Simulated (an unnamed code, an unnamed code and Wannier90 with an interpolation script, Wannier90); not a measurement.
# From a coarse GW mesh to bands everywhere: SiO2 (I-42d)

Aim: the G0W0 bands of SiO2 (I-42d) along the symmetry lines, with the gap off the mesh.

Method: LDA, Wannier functions and G0W0, plane waves, PAW, in the unnamed code.

## (1) Starting point

It takes space group I-42d (No. 122, tetragonal). The conventional cell has a = 4.748 Å, b = 4.748 Å, c = 7.488 Å, α = 90.00°, β = 90.00°, γ = 90.00°. Nearest to Si lie 4 O at 1.62 Å. Nearest to O lie 2 Si at 1.62 Å. Farther neighbours and most contacts between anions are not listed.

The cell and positions come from the Crystallography Open Database and are kept as given unless a step says otherwise. The default PAW set here is soft_2. Its files were made with PBE.

## (2) LDA bands

The cheap functional maps the bands first; the places of the edges decide which points the dearer methods must see.

This step: DFT, LDA, plane waves, PAW.

File input.yaml:

```yaml
crystal:
  lattice:
    - [-2.37405, 2.37405, 3.744]
    - [2.37405, -2.37405, 3.744]
    - [2.37405, 2.37405, -3.744]
  atoms:
    - { symbol: Si, position: [0.0, 0.0, 0.0] }
    - { symbol: Si, position: [0.75, 0.25, 0.5] }
    - { symbol: O, position: [0.99838, 0.625, 0.87338] }
    - { symbol: O, position: [0.375, 0.24838, 0.37338] }
    - { symbol: O, position: [0.75162, 0.125, 0.12662] }
    - { symbol: O, position: [0.875, 0.00162, 0.62662] }
kpoints:
  mp_grid: { grid: [6, 6, 6] }
  band_path:
    path:
      - [[0.0, 0.0, 0.0], [0.0, 0.0, 0.5], [0.25, 0.25, 0.25], [0.0, 0.5, 0.0], [0.0, 0.0, 0.0], [0.5, 0.5, -0.5], [0.35051897, 0.64948103, -0.35051897]]
      - [[-0.35051897, 0.35051897, 0.35051897], [0.0, 0.0, 0.0]]
      - [[0.0, 0.0, 0.5], [-0.20103795, 0.20103795, 0.5]]
      - [[0.5, 0.5, -0.20103795], [0.5, 0.5, -0.5]]
    npoints: 10
hamiltonian:
  xc: lda
scf:
  occupations: { method: fermi_dirac, width: 0.02 }
  n_extra_bands: 44
output:
  eigenvalues: true
  fatbands: true
  write_density: true
  write_potential: true
  elf: true
  volumetric_format: npy
```

On the command line:

```console
$ dft run input.yaml --threads 8 --pin off --max-ram 18432MiB --backend cpu --events-out ev --progress --plain --runs-dir out
```

Numbers of over 12 decimals in the logs are rounded to 6 here.

The log of the run:

```text
scf.n_extra_bands = 44 over 16 filled bands (N_el = 32.0): the run solves 60 bands
Engine: dft, aarch64-unknown-linux-gnu
Pseudopotentials: kind: paw
Pseudopotential: Si, paw, valence charge 4, recommended cutoff 420 eV (normal), Si.paw
Pseudopotential: O, paw, valence charge 6, recommended cutoff 420 eV (normal), O.paw
Functional definition: SPW92
  exchange = slater_x
  correlation = pw_c
Crystal: 6 atoms, lattice volume = 84.406 Å³
Basis set: ecut = 420 eV, 1637 PW (Γ)
Bands: 60, of which v1, the nominal top of the filled ones, is band 16 counted from 1 (15 counted from 0)
Symmetry: 8 space group operations
Space group: I-42d (ITA 122), of the structure as read, at distance tolerance 4.4e-5 Å
k-points: 30 of 216 (time reversal used)
Non-local potential: Si, projectors of the file, l = 0: 2, l = 1: 2, l = 2: 2
Non-local potential: O, projectors of the file, l = 0: 2, l = 1: 2, l = 2: 1
PAW form: soft (Blöchl's): semilocal exchange-correlation on the pseudo side does not see the compensation charge
PAW frozen core: Si, regenerated for the run's functional, and the local potential with it (the file was generated under x = pbe(κ = 0.804, μ = 0.219515), c = pbe(β = 0.066725))
PAW frozen core: O, regenerated for the run's functional, and the local potential with it (the file was generated under x = pbe(κ = 0.804, μ = 0.219515), c = pbe(β = 0.066725))
PAW one-centre angular grid: Si, 110 points (default); XC on 64 Gauss nodes
PAW one-centre angular grid: O, 110 points (default); XC on 64 Gauss nodes
Initial density: superposition of atomic densities (neutral atoms: chi_scale 0, normalization atom), corrected by the library's trained network
Initial wavefunctions: pseudopotential atomic-orbital guess
Functional: x = slater, c = lda
SCF iter   1: F=—  HF=-3445.355780 eV  |F-HF|=—  |Δ(HF+E_count)|=         —  Δρ=1.20e-2  dr2=1.10e-1  ethr=1.77e-3  ⟨swp⟩=5.8  Hψ=9296  notcnv=0  defer=728
preconditioner: auto → none  [insulator: Δε(μ)=5.671 eV  Ē_g=28.827 eV  σ=0.020 eV  W_gap=1.00  n_scr=14 (ndim 8)  ℏωp=22.9 eV  f_vac=0.207  D(μ)=0.00/eV (n_scr^D=0)  ε∞_Penn≈1.6]
SCF iter   2: F=—  HF=-3445.328855 eV  |F-HF|=—  |Δ(HF+E_count)|=   2.69e-2  Δρ=5.96e-3  dr2=1.42e-2  ethr=3.42e-4  ⟨swp⟩=3.0  Hψ=2633  notcnv=0  defer=1139
SCF iter   3: F=—  HF=-3445.323959 eV  |F-HF|=—  |Δ(HF+E_count)|=   4.90e-3  Δρ=1.43e-3  dr2=6.77e-4  ethr=4.42e-5  ⟨swp⟩=2.0  Hψ=1202  notcnv=0  defer=1139
SCF iter   4: F=—  HF=-3445.323728 eV  |F-HF|=—  |Δ(HF+E_count)|=   2.30e-4  Δρ=9.78e-5  dr2=5.48e-6  ethr=2.12e-6  ⟨swp⟩=2.0  Hψ=1141  notcnv=0  defer=1139
SCF iter   5: F=—  HF=-3445.323727 eV  |F-HF|=—  |Δ(HF+E_count)|=   1.30e-6  Δρ=3.76e-5  dr2=4.72e-7  ethr=1.71e-8  ⟨swp⟩=2.0  Hψ=1038  notcnv=0  defer=1139
SCF iter   6: F=-3445.323727 eV  HF=-3445.323727 eV  |F-HF|=1.34e-9  |Δ(HF+E_count)|=   5.55e-8  Δρ=4.06e-6  dr2=4.83e-9  ethr=3.13e-10  ⟨swp⟩=11.1  Hψ=11395  notcnv=0
SCF 1 converged in 6 iterations: F = -3445.323727 eV  dr2 = 4.83e-9
[...]
NSCF: frozen V_eff on 94 k-points
SCF converged after 6 iterations
Free energy (F): -3445.323727 eV
Harris-Foulkes:  -3445.323727 eV  (|F-HF|=1.34e-9)
Internal energy: -3445.323727 eV  (E = F + TS)
E sigma→0 (E₀):  -3445.323727 eV
Fermi energy:    3.756496 eV
--- Per-component energies (eV) ---
  E_band       = -180.354237
  E_kinetic    = 798.915520
  E_local      = -2197.931518  (includes V_loc(G=0)·N_el)
  E_nonlocal   = 250.515698
  E_hartree    = 797.942038
  E_xc         = -401.140949
  E_vxc        = -469.393078  (∫ρ·V_xc dr)
  E_paw        = -1565.491179  (= ΣΔE_a)
  E_vpaw       = -158.355901  (= ΣTr[D̂ρ^β])
  E_aug_tail   = 0.010597  (compensation charges beyond the density's cutoff)
  E_ewald      = -1128.700283
  E_core_change = 0.556347  (= ΣΔE_core)
  E_smearing   = -0.000000  (= −TS)
  E_closure    = 0.000000  (closes the sum)
  Σ components = -3445.323727   (vs F -3445.323727, Δ=0.00e0)
--- Band table (eV; the first three rows and the last of 30) ---
  k-point 0: bands = [... 12 lower, -0.4971, -0.2041, 0.8298, 0.8298, 6.6475, 9.2827, 11.9279, 11.9279, ... 40 higher]
  k-point 1: bands = [... 12 lower, -0.5103, -0.0398, 0.7796, 0.7844, 7.2848, 9.7103, 11.0973, 11.6937, ... 40 higher]
  k-point 2: bands = [... 12 lower, -0.3037, 0.1712, 0.6651, 0.6797, 8.7149, 10.5868, 10.6000, 10.9892, ... 40 higher]
  k-point 29: bands = [... 12 lower, -0.6729, -0.6729, 0.7256, 0.7256, 9.6216, 9.6216, 10.3022, 10.3022, ... 40 higher]
```

Wall time 8.2 s (8 threads of Arm Neoverse V2, shared host); peak memory 0.69 GiB.

Numbers from this step:

```yaml
filled_bands: 16
gap: 5.818 eV
valence_top_at: Γ
conduction_bottom_at: Γ
least_direct_gap: 5.818 eV
```

The gap is direct, at Γ.

Electronic bands along the path, in eV, zero at the top of the highest nominally filled band:

| point | band 13 | band 14 | band 15 | band 16 | band 17 | band 18 | band 19 | band 20 |
| --- | --- | --- | --- | --- | --- | --- | --- | --- |
| Γ | -1.33 | -1.03 | 0.00 | 0.00 | 5.82 | 8.45 | 11.10 | 11.10 |
| halfway | -1.28 | -0.75 | -0.10 | -0.10 | 7.13 | 9.32 | 9.94 | 10.52 |
| X | -0.74 | -0.74 | -0.23 | -0.23 | 9.24 | 9.24 | 9.93 | 9.93 |
| halfway | -0.77 | -0.77 | -0.26 | -0.26 | 9.24 | 9.24 | 9.80 | 9.80 |
| P | -0.80 | -0.80 | -0.29 | -0.29 | 9.23 | 9.23 | 9.69 | 9.69 |
| halfway | -1.12 | -0.79 | -0.33 | -0.15 | 8.60 | 9.17 | 9.80 | 9.83 |
| N | -1.27 | -0.68 | -0.28 | -0.18 | 8.20 | 8.95 | 9.79 | 10.00 |
| halfway | -1.32 | -0.87 | -0.09 | -0.08 | 6.76 | 9.04 | 9.92 | 10.52 |
| Γ | -1.33 | -1.03 | 0.00 | 0.00 | 5.82 | 8.45 | 11.10 | 11.10 |
| halfway | -1.60 | -1.06 | -0.07 | -0.07 | 6.95 | 8.87 | 9.93 | 9.93 |
| M | -1.50 | -1.50 | -0.10 | -0.10 | 8.79 | 8.79 | 9.47 | 9.47 |
| halfway | -1.52 | -1.32 | -0.18 | -0.11 | 8.87 | 8.96 | 9.32 | 9.54 |
| S | -1.17 | -1.02 | -0.40 | -0.13 | 8.84 | 9.09 | 9.43 | 9.75 |
| jump to S0 | -1.17 | -1.02 | -0.40 | -0.13 | 8.84 | 9.09 | 9.43 | 9.75 |
| halfway | -1.15 | -0.85 | -0.19 | -0.09 | 7.07 | 9.28 | 9.87 | 10.80 |
| Γ | -1.33 | -1.03 | 0.00 | 0.00 | 5.82 | 8.45 | 11.10 | 11.10 |
| jump to X | -0.74 | -0.74 | -0.23 | -0.23 | 9.24 | 9.24 | 9.93 | 9.93 |
| halfway | -0.75 | -0.75 | -0.26 | -0.26 | 9.24 | 9.24 | 9.98 | 9.98 |
| R | -0.87 | -0.87 | -0.28 | -0.28 | 9.24 | 9.24 | 9.76 | 9.76 |
| jump to G | -0.87 | -0.87 | -0.28 | -0.28 | 9.24 | 9.24 | 9.76 | 9.76 |
| halfway | -1.27 | -1.27 | -0.18 | -0.18 | 9.03 | 9.03 | 9.41 | 9.41 |
| M | -1.50 | -1.50 | -0.10 | -0.10 | 8.79 | 8.79 | 9.47 | 9.47 |

Valence density in the ac plane of the conventional cell at fractional y = 0.000, with atoms of Si within 0.2 Å of it. It is the smooth field of the valence electrons, not physical close to the nuclei.

Ten even steps from '_' (0.0 e/Å³) to '@' (1.9 e/Å³), each cell a mean:
```
__..----::..______..::--::..
..--++##++::..__..==****==::
..--**@@%%==::..::**@@%%==::
__..==****==::..--++##++::..
____..----::..__..----::..__
______......____......______
________............________
__________..........________
__________........__________
____________________________
____________________________
____________________________
____________________________
____________________________
____________________________
____________________________
____________________________
____________________________
....____________________....
......__________________....
......________________......
__......____________......__
```
Columns run along a (4.7 Å), rows up along c (7.5 Å), edges of the conventional cell, whose origin can differ from the input's. Atoms in or near the plane, at fractional coordinates: Si at (0.00, 0.00), Si at (0.50, 0.75).

Electrostatic potential energy in the ac plane of the conventional cell at fractional y = 0.000, with atoms of Si within 0.2 Å of it. With pseudopotentials it is smooth inside the atoms' cores, unlike the true potential.

Ten even steps from '0' (-54 eV) to '9' (9 eV), each cell a mean:
```
01589999998730
24767999986763
78756877875687
99866632476799
99987300158999
99997200058999
99998410268999
99998755689999
99999888899999
99999999999999
99999999999999
99999999999999
99999999999999
99999999999999
99999999999999
99999999999999
99999999999999
99999999999999
88999999999998
56899999999875
02689999999841
00589999999720
```
Columns run along a (4.7 Å; values clipped at the 3rd and 97th percentile), rows up along c (7.5 Å), edges of the conventional cell, whose origin can differ from the input's. Atoms in or near the plane, at fractional coordinates: Si at (0.00, 0.00), Si at (0.50, 0.75).

## (3) Overlaps and projections on 6×6×6

This step: overlaps and projections of LDA states for Wannier90, plane waves, PAW.

input.yaml, the sections that differ from step 2:

```yaml
kpoints:
  mp_grid: { grid: [6, 6, 6] }
scf:
  occupations: { method: fixed }
  n_extra_bands: 44
output:
  wannier:
    kmesh: [6, 6, 6]
    projections:
      - { species: O, l: p, shell: 2 }
      - { species: Si, l: s, shell: 3 }
      - { species: Si, l: p, shell: 3 }
    minimise: false
    seedname: w
    disentanglement: { window: [-2.19, 17.53], frozen_window: [-2.19, 9.65] }
# crystal, hamiltonian: as in step 2
```

The log of the run:

```text
[...]
Crystal: 6 atoms, lattice volume = 84.406 Å³
Basis set: ecut = 420 eV, 1637 PW (Γ)
Bands: 60, of which v1, the nominal top of the filled ones, is band 16 counted from 1 (15 counted from 0)
Symmetry: 8 space group operations
[...]
k-points: 30 of 216 (time reversal used)
[...]
--- Band table (eV; the first three rows and the last of 30) ---
  k-point 0: bands = [... 12 lower, -0.4971, -0.2041, 0.8298, 0.8298, 6.6475, 9.2827, 11.9279, 11.9279, ... 40 higher]
  k-point 1: bands = [... 12 lower, -0.5103, -0.0398, 0.7796, 0.7844, 7.2848, 9.7103, 11.0973, 11.6937, ... 40 higher]
  k-point 2: bands = [... 12 lower, -0.3037, 0.1712, 0.6651, 0.6797, 8.7149, 10.5868, 10.6000, 10.9892, ... 40 higher]
  k-point 29: bands = [... 12 lower, -0.6729, -0.6729, 0.7256, 0.7256, 9.6216, 9.6216, 10.3022, 10.3022, ... 40 higher]
[key lines of the parts left out:]
SCF converged after 6 iterations
Free energy (F): -3445.323727 eV
Fermi energy:    0.829757 eV
```

Wall time 5.2 s (8 threads); peak memory 0.7 GiB; 34 s of CPU time.

(Continued in part 2 of 3.)

[Paths, hosts, dates, memory and timing lines, banners, echoed tables and standing remarks are left out of the program output.]

[Logs are printed without paths, hosts, clocks, repeated set-up lines and the standing remarks that a program may print on its own settings, such as how far it seeks lower states.]

[Runs of the session that timed out or met a known fault of the program may be left out.]

[Hosts, paths, dates, database ids (printed as entryN), source tags and the programs' standing remarks are cut or masked in the printed files.]
